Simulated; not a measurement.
**Sensitivity of the G0W0 gap of Ga2S3 (alpha (ferroelectric) quintuple layer)**

A base run on Ga2S3 (alpha (ferroelectric) quintuple layer), then changed inputs.

Program: an electronic-structure code. Level of theory: G0W0 on PBE, plane waves, PAW; PAW set soft_1. Results are calculated unless marked as measured.

In doubt: GW ran without a cut-off Coulomb interaction for the vacuum (step 4), so the values of those runs are not to be relied on.

## Step 1: Set-up

The cell holds 5 atoms: 3 S and 2 Ga. Cell: a = 3.646 Å, b = 3.646 Å, c = 35.100 Å, α = 90.0°, β = 90.0°, γ = 120.0°. Vacuum lies along c.

The structure was relaxed with PBE. The runs that relaxed it are not among those shown. The Coulomb interaction is cut off across the vacuum.

## Step 2: The base run: 3×3×1 mesh, 223 empty bands, screening to 39 eV, PAW set soft_1 files

G0W0 replaces the xc potential by the self-energy, built once from these orbitals. Only a window of levels is corrected, while the sums run over the empty bands that the input names. This step takes PAW set soft_1 files.

Contents of input.yaml:

```yaml
crystal:
  lattice:
    - [3.6458057, 0.0, 0.0]
    - [-1.82290285, 3.1573603534, 0.0]
    - [0.0, 0.0, 35.1]
  atoms:
    - { symbol: S, position: [0.0, 0.0, 0.5847783428] }
    - { symbol: Ga, position: [0.3333333333, 0.6666666667, 0.5548184617] }
    - { symbol: S, position: [0.3333333333, 0.6666666667, 0.4916661319] }
    - { symbol: Ga, position: [0.6666666667, 0.3333333333, 0.4476090537] }
    - { symbol: S, position: [0.0, 0.0, 0.4152216572] }
  periodic: [true, true, false]
kpoints:
  mp_grid: { grid: [3, 3, 1] }
hamiltonian:
  xc: pbe
  pseudopotentials: { kind: paw, paw: { folder: soft_1 } }
scf:
  occupations: { method: fixed }
gw:
  n_empty_bands: 223
  ecut_chi: 39.0
  qp_bands: [v2, c2]
  qp_kpoints: band_edges
  screening: { model: contour_deformation }
```

On the command line:

```
$ dft run input.yaml --threads 4 --pin off --max-ram 17510MiB --backend cpu --events-out ev --progress --plain --runs-dir out
```

Numbers of over 12 decimals in the logs are rounded to 6 here.

Output:

```text
Engine: dft, aarch64-unknown-linux-gnu
Pseudopotentials: kind: paw
Pseudopotential: S, paw, valence charge 6, recommended cutoff 420 eV (normal), soft_1/S.paw
Pseudopotential: Ga, paw, valence charge 13, recommended cutoff 420 eV (normal), soft_1/Ga.paw
Functional definition: PBE
  parameter kappa = 0.804
  parameter beta = 0.066725
  exchange = pbe_x(kappa = kappa, mu = beta*pi^2/3)
  correlation = pbe_c(beta = beta)
Crystal: 5 atoms, lattice volume = 404.040 Å³
Basis set: ecut = 420 eV, 7797 PW (Γ)
Bands: 27, of which v1, the nominal top of the filled ones, is band 22 counted from 1 (21 counted from 0)
Symmetry: 6 space group operations
Space group: P3m1 (ITA 156), of the structure as read, at distance tolerance 7.4e-5 Å
k-points: 3 of 9 (time reversal used)
Non-local potential: S, projectors of the file, l = 0: 2, l = 1: 2, l = 2: 1
Non-local potential: Ga, projectors of the file, l = 0: 2, l = 1: 2, l = 2: 3, l = 3: 1
PAW form: soft (Blöchl's): semilocal exchange-correlation on the pseudo side does not see the compensation charge
PAW one-centre angular grid: S, 110 points (default); XC on 64 Gauss nodes
PAW one-centre angular grid: Ga, 590 points (default); XC on 64 Gauss nodes
Initial density: superposition of atomic densities (neutral atoms: chi_scale 0, normalization atom)
Initial wavefunctions: pseudopotential atomic-orbital guess
Functional: x = pbe(κ = 0.804, μ = 0.219515), c = pbe(β = 0.066725)
SCF iter   1: F=—  HF=-10275.734823 eV  |F-HF|=—  |Δ(HF+E_count)|=         —  Δρ=2.59e-2  dr2=3.71e0  ethr=3.10e-3  ⟨swp⟩=7.3  Hψ=442  notcnv=0  defer=9
preconditioner: auto → Resta (q_TF=auto, 1.885 Å⁻¹)  ε∞=1.9  [insulator: Δε(μ)=2.763 eV  Ē_g=13.249 eV  n_scr=20 (ndim 8)  ℏωp=12.3 eV  f_vac=0.721  ε∞_Penn≈1.9  vacuum switching on, ρ_ref=1.3e-2 e/Å³]
SCF iter   2: F=—  HF=-10274.987083 eV  |F-HF|=—  |Δ(HF+E_count)|=   7.48e-1  Δρ=1.31e-2  dr2=2.42e0  ethr=3.10e-3  ⟨swp⟩=5.3  Hψ=254  notcnv=0  defer=8
SCF iter   3: F=—  HF=-10275.049573 eV  |F-HF|=—  |Δ(HF+E_count)|=   6.25e-2  Δρ=9.82e-3  dr2=2.47e0  ethr=3.10e-3  ⟨swp⟩=4.3  Hψ=155  notcnv=0  defer=9
SCF iter   4: F=—  HF=-10274.786216 eV  |F-HF|=—  |Δ(HF+E_count)|=   2.63e-1  Δρ=4.47e-3  dr2=4.39e-2  ethr=3.10e-3  ⟨swp⟩=3.7  Hψ=126  notcnv=0  defer=9
SCF iter   5: F=—  HF=-10274.796721 eV  |F-HF|=—  |Δ(HF+E_count)|=   1.05e-2  Δρ=1.18e-3  dr2=1.66e-2  ethr=9.97e-5  ⟨swp⟩=4.3  Hψ=181  notcnv=0  defer=9
SCF iter   6: F=—  HF=-10274.795308 eV  |F-HF|=—  |Δ(HF+E_count)|=   1.41e-3  Δρ=3.51e-4  dr2=1.09e-3  ethr=3.77e-5  ⟨swp⟩=4.0  Hψ=164  notcnv=0  defer=9
SCF iter   7: F=—  HF=-10274.795187 eV  |F-HF|=—  |Δ(HF+E_count)|=   1.21e-4  Δρ=1.28e-4  dr2=1.48e-4  ethr=2.48e-6  ⟨swp⟩=3.0  Hψ=146  notcnv=0  defer=9
[...]
SCF 1 converged in 11 iterations: F = -10274.795206 eV  dr2 = 4.23e-8
[...]
NSCF: frozen V_eff on 3 k-points
G₀W₀ screening: q 1/3
[... further progress lines ...]
NSCF: frozen V_eff on 1 k-points
SCF converged after 11 iterations
Free energy (F): -10274.795206 eV
Harris-Foulkes:  -10274.795207 eV  (|F-HF|=3.31e-8)
Internal energy: -10274.795206 eV  (E = F + TS)
E sigma→0 (E₀):  -10274.795206 eV
Fermi energy:    -6.188319 eV
--- Per-component energies (eV) ---
  E_band       = -681.945955
  E_kinetic    = 539.840353
  E_local      = -98901.803945  (includes V_loc(G=0)·N_el)
  E_nonlocal   = -78.262529
  E_hartree    = 49485.332691
  E_xc         = -391.182577
  E_vxc        = -357.346710  (∫ρ·V_xc dr)
  E_paw        = -5815.514246  (= ΣΔE_a)
  E_vpaw       = -855.013755  (= ΣTr[D̂ρ^β])
  E_aug_tail   = -0.000423  (compensation charges beyond the density's cutoff)
  E_ewald      = 44886.795469
  E_smearing   = -0.000000  (= −TS)
  E_closure    = -0.000000  (closes the sum)
  Σ components = -10274.795206   (vs F -10274.795206, Δ=0.00e0)
--- Band table (eV) ---
  k-point 0: bands = [... 18 lower, -6.3843, -6.3843, -6.2424, -6.2424, -4.4086, -3.1650, -1.6006 (-1.6006°), -1.0892, ... 1 higher]
  k-point 1: bands = [... 18 lower, -7.9105, -7.8158, -6.8826, -6.1883, -3.9311, -3.3613, -2.2487, -0.6178, ... 1 higher]
  k-point 2: bands = [... 18 lower, -8.6939, -8.3761, -7.9020, -6.4033, -3.4864, -2.7597, -1.2997, -0.3192, ... 1 higher]
  ° read free of the cell's end (the report's vacuum.weakly_bound_levels)
--- G₀W₀: contour deformation, 6 samples at zero and on the imaginary axis and 1 off it, 9 q-points, 223 empty bands' worth ---
  eigenvalues of the whole cell's RPA ε∞ on this k-mesh (on a slab, of 1 + 4πα/V) = 1.2082, 3.6267, 3.6267; static W/v taken at q = 0 is 0.433087
  bands read: the sum over 245 bands ends inside a degenerate multiplet in 1 slot, whose members it reads at an even weight; the widest, k=0: bands 245 to 246 (counted from 1) at 1/2 each
  gw.qp_kpoints: band_edges: 3 of 3 stored k-points solved, in 1 pass; an edge of the gap read off the rows below is read off those points alone
    ik  band        ε_KS         Σx   Σc(E_QP)       V_xc       Z   E_QP_lin       E_QP  E_QP is
     0    21     -6.2424   -18.9575     2.7782   -15.9650  0.7335    -6.4579    -6.4567  root
     0    22     -6.2424   -18.9575     2.7782   -15.9650  0.7335    -6.4579    -6.4567  root
     0    23     -4.4086   -10.0059    -3.4805   -14.2986  0.7644    -3.5800    -3.5964  root
     0    24     -3.1650    -9.9933    -3.8032   -14.7410  0.7582    -2.1942    -2.2205  root
     1    21     -6.8826   -17.5175     2.6721   -14.6638  0.7151    -7.0653    -7.0642  root
     1    22     -6.1883   -18.8001     2.6815   -15.9255  0.7332    -6.3823    -6.3814  root
     1    23     -3.9311    -9.3091    -3.3857   -13.4808  0.7629    -3.1300    -3.1451  root
     1    24     -3.3613    -9.3486    -3.6745   -13.9134  0.7582    -2.4475    -2.4710  root
     2    21     -7.9020   -18.0104     2.6578   -15.1637  0.7040    -8.0881    -8.0909  root
     2    22     -6.4033   -17.8134     2.6792   -14.9366  0.7224    -6.6020    -6.6009  root
     2    23     -3.4864    -9.0000    -3.3223   -13.0060  0.7630    -2.7913    -2.8027  root
     2    24     -2.7597   -10.3432    -3.6156   -14.9361  0.7533    -1.7535    -1.7823  root
```

Elapsed: 23 s, on 4 threads of Arm Neoverse V2, shared host; peak memory 1.7 GiB; 84 s of CPU time.

The column dr2 measures how far the density is from self-consistency, as an energy; F and HF (Harris–Foulkes) agree once it is small.

Numbers from this step:

```yaml
bands_summed: 245
plane_waves_in_the_screening_matrix: 197
q_points_in_the_mesh: 9
g0w0_gap_on_the_mesh: 2.785 eV
k_of_the_valence_top: 0, 0.3333, 0
k_of_the_conduction_bottom: 0, 0, 0
starting_gap_on_the_mesh: 1.780 eV
z_at_the_valence_top: 0.7332
z_at_the_conduction_bottom: 0.7644
least_direct_g0w0_gap_on_the_computed_points: 2.860 eV
```

The gap on the mesh goes from 1.78 eV to 2.78 eV, a correction of +1.01 eV. Between the two edge states, bare exchange in place of the xc potential would open the gap by 7.17 eV, and correlation takes back 6.16 eV.

## Step 3: Variant: taller cell

The cell differs from the one that the last finished run ended in (c 35.100 → 47.100 Å).

input.yaml, the sections that differ from step 2:

```yaml
crystal:
  lattice:
    - [3.6458057, 0.0, 0.0]
    - [-1.82290285, 3.1573603534, 0.0]
    - [0.0, 0.0, 47.1]
  atoms:
    - { symbol: S, position: [0.0, 0.0, 0.563178765] }
    - { symbol: Ga, position: [0.3333333333, 0.6666666667, 0.5408519746] }
    - { symbol: S, position: [0.3333333333, 0.6666666667, 0.4937894104] }
    - { symbol: Ga, position: [0.6666666667, 0.3333333333, 0.4609570655] }
    - { symbol: S, position: [0.0, 0.0, 0.436821235] }
  periodic: [true, true, false]
gw:
  n_empty_bands: 299
  ecut_chi: 39.0
  qp_bands: [v2, c2]
  qp_kpoints: band_edges
  screening: { model: contour_deformation }
# kpoints, hamiltonian, scf: as in step 2
```

Output:

```text
[...]
Crystal: 5 atoms, lattice volume = 542.174 Å³
Basis set: ecut = 420 eV, 10465 PW (Γ)
Bands: 27, of which v1, the nominal top of the filled ones, is band 22 counted from 1 (21 counted from 0)
[... 1 set-up line as in the run before ...]
[...]
k-points: 3 of 9 (time reversal used)
[...]
SCF iter   1: F=—  HF=-10275.734615 eV  |F-HF|=—  |Δ(HF+E_count)|=         —  Δρ=2.24e-2  dr2=3.71e0  ethr=3.10e-3  ⟨swp⟩=7.3  Hψ=453  notcnv=0  defer=9
[...]
SCF iter  12: F=-10274.795174 eV  HF=-10274.795174 eV  |F-HF|=7.06e-8  |Δ(HF+E_count)|=   3.54e-9  Δρ=1.31e-6  dr2=8.12e-8  ethr=2.27e-10  ⟨swp⟩=3.3  Hψ=224  notcnv=0
SCF 1 converged in 12 iterations: F = -10274.795174 eV  dr2 = 8.12e-8
[...]
NSCF: frozen V_eff on 3 k-points
G₀W₀ screening: q 1/3
[... further progress lines ...]
[...]
SCF converged after 12 iterations
Free energy (F): -10274.795174 eV
[...]
Internal energy: -10274.795174 eV  (E = F + TS)
E sigma→0 (E₀):  -10274.795174 eV
Fermi energy:    -6.188258 eV
[...]
--- Band table (eV) ---
  k-point 0: bands = [... 18 lower, -6.3843, -6.3843, -6.2423, -6.2423, -4.4084, -3.1650, -1.6005 (-1.6004°), -1.0928, ... 1 higher]
  k-point 1: bands = [... 18 lower, -7.9103, -7.8158, -6.8826, -6.1883, -3.9309, -3.3611, -2.2485, -0.6176, ... 1 higher]
  k-point 2: bands = [... 18 lower, -8.6939, -8.3759, -7.9019, -6.4033, -3.4862, -2.7595, -1.2995, -0.3190, ... 1 higher]
  ° read free of the cell's end (the report's vacuum.weakly_bound_levels)
[...]
0    21     -6.2423   -18.9571     2.7734   -15.9646  0.7333    -6.4627    -6.4615  root
     0    22     -6.2423   -18.9571     2.7734   -15.9646  0.7333    -6.4627    -6.4615  root
     0    23     -4.4084   -10.0059    -3.4834   -14.2987  0.7642    -3.5828    -3.5990  root
     0    24     -3.1650    -9.9932    -3.8071   -14.7410  0.7581    -2.1983    -2.2243  root
     1    21     -6.8826   -17.5176     2.6691   -14.6638  0.7149    -7.0685    -7.0673  root
     1    22     -6.1883   -18.8001     2.6770   -15.9255  0.7331    -6.3868    -6.3858  root
     1    23     -3.9309    -9.3092    -3.3908   -13.4809  0.7628    -3.1351    -3.1500  root
     1    24     -3.3611    -9.3486    -3.6793   -13.9134  0.7580    -2.4523    -2.4756  root
     2    21     -7.9019   -18.0105     2.6542   -15.1638  0.7039    -8.0917    -8.0945  root
     2    22     -6.4033   -17.8134     2.6758   -14.9366  0.7223    -6.6055    -6.6043  root
     2    23     -3.4862    -9.0001    -3.3275   -13.0062  0.7629    -2.7966    -2.8078  root
     2    24     -2.7595   -10.3431    -3.6196   -14.9361  0.7532    -1.7576    -1.7861  root
```

Elapsed: 44 s, on 4 threads; peak memory 2.8 GiB; 2.8 min of CPU time.

The G0W0 gap on the mesh is 2.787 eV.

Against the base:

```tsv
setting	base	variant
empty bands	223	299
cell height (Å)	35.1	47.1
```

```tsv
quantity	variant	base
starting gap on the mesh	1.780	1.780
G0W0 gap on the mesh	2.787	2.785
least direct G0W0 gap on the computed points	2.862	2.860
Z at the valence top	0.733	0.733
Z at the conduction bottom	0.764	0.764
```

## Step 4: Variant: repeated sheets, Coulomb interaction not cut

The cell differs from the one that the last finished run ended in (c 47.100 → 18.000 Å).

input.yaml, the sections that differ from step 3:

```yaml
crystal:
  lattice:
    - [3.6458057, 0.0, 0.0]
    - [-1.82290285, 3.1573603534, 0.0]
    - [0.0, 0.0, 18.0]
  atoms:
    - { symbol: S, position: [0.0, 0.0, 0.6653177684] }
    - { symbol: Ga, position: [0.3333333333, 0.6666666667, 0.6068960002] }
    - { symbol: S, position: [0.3333333333, 0.6666666667, 0.4837489573] }
    - { symbol: Ga, position: [0.6666666667, 0.3333333333, 0.3978376547] }
    - { symbol: S, position: [0.0, 0.0, 0.3346822316] }
  periodic: [true, true, true]
gw:
  n_empty_bands: 114
  ecut_chi: 39.0
  qp_bands: [v2, c2]
  qp_kpoints: band_edges
  screening: { model: contour_deformation }
# kpoints, hamiltonian, scf: as in step 3
```

Output:

```text
[...]
Crystal: 5 atoms, lattice volume = 207.200 Å³
Basis set: ecut = 420 eV, 3961 PW (Γ)
Bands: 27, of which v1, the nominal top of the filled ones, is band 22 counted from 1 (21 counted from 0)
[... 1 set-up line as in the run before ...]
[...]
k-points: 3 of 9 (time reversal used)
[...]
SCF iter   1: F=—  HF=-10275.737454 eV  |F-HF|=—  |Δ(HF+E_count)|=         —  Δρ=3.66e-2  dr2=3.56e0  ethr=3.10e-3  ⟨swp⟩=6.7  Hψ=385  notcnv=0  defer=9
[...]
SCF iter  10: F=-10274.800602 eV  HF=-10274.800602 eV  |F-HF|=4.71e-9  |Δ(HF+E_count)|=   1.42e-7  Δρ=3.40e-6  dr2=4.20e-8  ethr=2.27e-10  ⟨swp⟩=14.3  Hψ=383  notcnv=0
SCF 1 converged in 10 iterations: F = -10274.800602 eV  dr2 = 4.20e-8
[...]
G₀W₀ screening: q 1/3
[... further progress lines ...]
[...]
SCF converged after 10 iterations
Free energy (F): -10274.800602 eV
[...]
Internal energy: -10274.800602 eV  (E = F + TS)
E sigma→0 (E₀):  -10274.800602 eV
Fermi energy:    -0.210114 eV
[...]
--- Band table (eV) ---
  k-point 0: bands = [... 18 lower, -0.4185, -0.4185, -0.2578, -0.2578, 1.6069, 2.8091, 4.3857, 4.9736, ... 1 higher]
  k-point 1: bands = [... 18 lower, -1.9057, -1.8423, -0.9186, -0.2101, 2.0675, 2.6361, 3.7587, 5.3854, ... 1 higher]
  k-point 2: bands = [... 18 lower, -2.7152, -2.3624, -1.9245, -0.4349, 2.5027, 3.2515, 4.7045, 5.6826, ... 1 higher]
[...]
0    21     -0.2578   -18.9674     2.8865   -15.9254  0.7356    -0.4139    -0.4133  root
     0    22     -0.2578   -18.9674     2.8865   -15.9254  0.7356    -0.4139    -0.4133  root
     0    23      1.6069    -9.8655    -3.5649   -14.3287  0.7662     2.5239     2.5051  root
     0    24      2.8091    -9.9327    -3.8290   -14.7154  0.7609     3.7872     3.7628  root
     1    21     -0.9186   -17.6985     2.8299   -14.6653  0.7173    -1.1233    -1.1220  root
     1    22     -0.2101   -18.8794     2.7979   -15.9244  0.7350    -0.3679    -0.3673  root
     1    23      2.0675    -9.2247    -3.4343   -13.5102  0.7648     2.9352     2.9188  root
     1    24      2.6361    -9.2803    -3.7160   -13.9136  0.7603     3.5765     3.5534  root
     2    21     -1.9245   -18.1868     2.8081   -15.1715  0.7032    -2.1290    -2.1317  root
     2    22     -0.4349   -17.9479     2.8160   -14.9407  0.7245    -0.6272    -0.6262  root
     2    23      2.5027    -8.9158    -3.3802   -13.0504  0.7648     3.2699     3.2570  root
     2    24      3.2515   -10.1775    -3.6908   -14.9380  0.7551     4.3547     4.3212  root
```

Elapsed: 5.6 s, on 4 threads; peak memory 0.69 GiB.

Against the base:

```tsv
setting	base	variant
empty bands	223	114
cell height (Å)	35.1	18.0
Coulomb cut-off	across the vacuum	none
```

```tsv
quantity	variant	base
starting gap on the mesh	1.817	1.780
G0W0 gap on the mesh	2.872	2.785
least direct G0W0 gap on the computed points	2.918	2.860
Z at the valence top	0.735	0.733
Z at the conduction bottom	0.766	0.764
```

## Step 5: Summary of results

| Property | Result |
| --- | --- |
| base | 2.78 eV, 23 s |
| taller cell | 2.79 eV, 44 s |
| repeated sheets, Coulomb interaction not cut | 2.87 eV, 5.6 s |

In words: Taller cell: the gap moves by +0.002 eV. The variant differs from the base in empty bands and cell height together, so the change can't be laid to one of them. Repeated sheets, Coulomb interaction not cut: the gap moves by +0.09 eV and the time by a factor of 0.25; such settings are too crude to quote. The variant differs from the base in empty bands, cell height and Coulomb cut-off together, so the change can't be laid to one of them. All runs here use a coarse mesh and modest cutoffs; they test settings and are not final values. Mesh or cutoff lie under what a gap needs, so these runs test behaviour and cost; their gaps are not to be quoted. The mesh in the plane is coarse for a sheet; gap and any exciton binding can still move on denser ones. The many-body steps are scalar-relativistic: spin-orbit coupling is not in them.

[Paths, hosts, dates, memory and timing lines, banners, echoed tables and standing remarks are left out of the program output.]

[Logs are printed without paths, hosts, clocks, repeated set-up lines and the standing remarks that a program may print on its own settings, such as how far it seeks lower states.]

[Runs of the session that timed out or met a known fault of the program may be left out.]

[Cells called generated may have been cut or substituted from an entry of the Crystallography Open Database or the Materials Project.]

[Hosts, paths, dates, database ids (printed as entryN), source tags and the programs' standing remarks are cut or masked in the printed files.]
